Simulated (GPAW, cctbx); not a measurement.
# What do these deviations say about the bonding?

SrCdPF, P4/nmm (no. 129, origin choice 1), a = 4.2410 Å, b = 4.2410 Å, c = 9.1432 Å, α = 90.00°, β = 90.00°, γ = 90.00°.

| atom | mult. | x | y | z |
| --- | --- | --- | --- | --- |
| Cd1 | 2 | 0 | 0 | 1/2 |
| Sr1 | 2 | 1/2 | 0 | 0.1488 |
| P1 | 2 | 1/2 | 0 | 0.6843 |
| F1 | 2 | 0 | 0 | 0 |

The cell comes from substitution in a known structure type and wasn't matched to any measured phase.

Absolute values of the static structure factors of the conventional cell from DFT (PBE, GPAW) against free spherical atoms, in electrons:

| hkl | d (Å) | free atoms | crystal |
| --- | --- | --- | --- |
| 001 | 9.143 | 44.33 | 44.09 |
| 002 | 4.572 | 67.43 | 67.30 |
| 101 | 3.847 | 30.84 | 30.48 |
| 102 | 3.109 | 77.28 | 77.67 |
| 003 | 3.048 | 105.86 | 104.97 |
| 110 | 2.999 | 11.04 | 11.15 |
| 111 | 2.849 | 94.67 | 93.96 |
| 112 | 2.507 | 122.91 | 123.34 |
| 103 | 2.475 | 26.48 | 26.53 |
| 004 | 2.286 | 38.35 | 38.69 |

**Question.** Which way does charge move, and which reflections show it best?

Project each element's phase sum on the total phase. |F| rises if density moves to atoms that scatter in phase and falls if it moves to atoms that scatter against it; the rule is for low angles, since changes of shape take over beyond. Where all elements are in phase the terms compete, and the compactness of the donor's and the acceptor's density matters too.

| hkl | Cd in phase | Sr in phase | P in phase | F in phase | change (e) | (%) |
| --- | --- | --- | --- | --- | --- | --- |
| 001 | +2.0 | -1.2 | +0.8 | -2.0 | -0.23 | -0.5 |
| 002 | +2.0 | -0.6 | -1.4 | +2.0 | -0.13 | -0.2 |
| 101 | 0.0 | +1.6 | -1.8 | 0.0 | -0.36 | -1.2 |
| 102 | 0.0 | +1.9 | +1.5 | 0.0 | +0.39 | +0.5 |
| 003 | +2.0 | +1.9 | -1.9 | -2.0 | -0.90 | -0.8 |
| 110 | +2.0 | -2.0 | -2.0 | +2.0 | +0.11 | +1.0 |
| 111 | +2.0 | +1.2 | -0.8 | -2.0 | -0.71 | -0.7 |
| 112 | +2.0 | +0.6 | +1.4 | +2.0 | +0.43 | +0.3 |

Low-angle reflections that set elements apart and change by more than 0.05 e: 001, 002, 101, 102, 003, 110, 111 and 112. The signs fit a gain of density on P and F and a loss on Cd and Sr, apart from 110. The best witness is 101, -1.2 %, where P enters with -1.8. The real-space density agrees: Voronoi charges Cd +0.26, Sr +0.23, P -0.38, F -0.11 e. The shortest bond, Sr–F, has Δρ = 0.00 e/Å³ at its midpoint, which with the charge transfer marks a mainly ionic contact.

What the underlying runs cost (SrCdPF), on shared hosts:

| program | run | level | atoms | k-mesh | cutoff | hardware | wall time |
| --- | --- | --- | --- | --- | --- | --- | --- |
| GPAW | relaxation | PBE | 8 | 5×5×2 | 900 eV | 4 MPI ranks of Arm Neoverse V2 | 6.9 min |
| GPAW | SCF and density | PBE | 8 | 6×6×3 | 550 eV | 4 MPI ranks of Arm Neoverse V2 | 24 s |
| cctbx | structure factors | – | – | – | – | 1 thread of Arm Neoverse V2 | 0.27 s |

Each time is that of one step. Some steps read the files of earlier runs, which need not all be listed here.
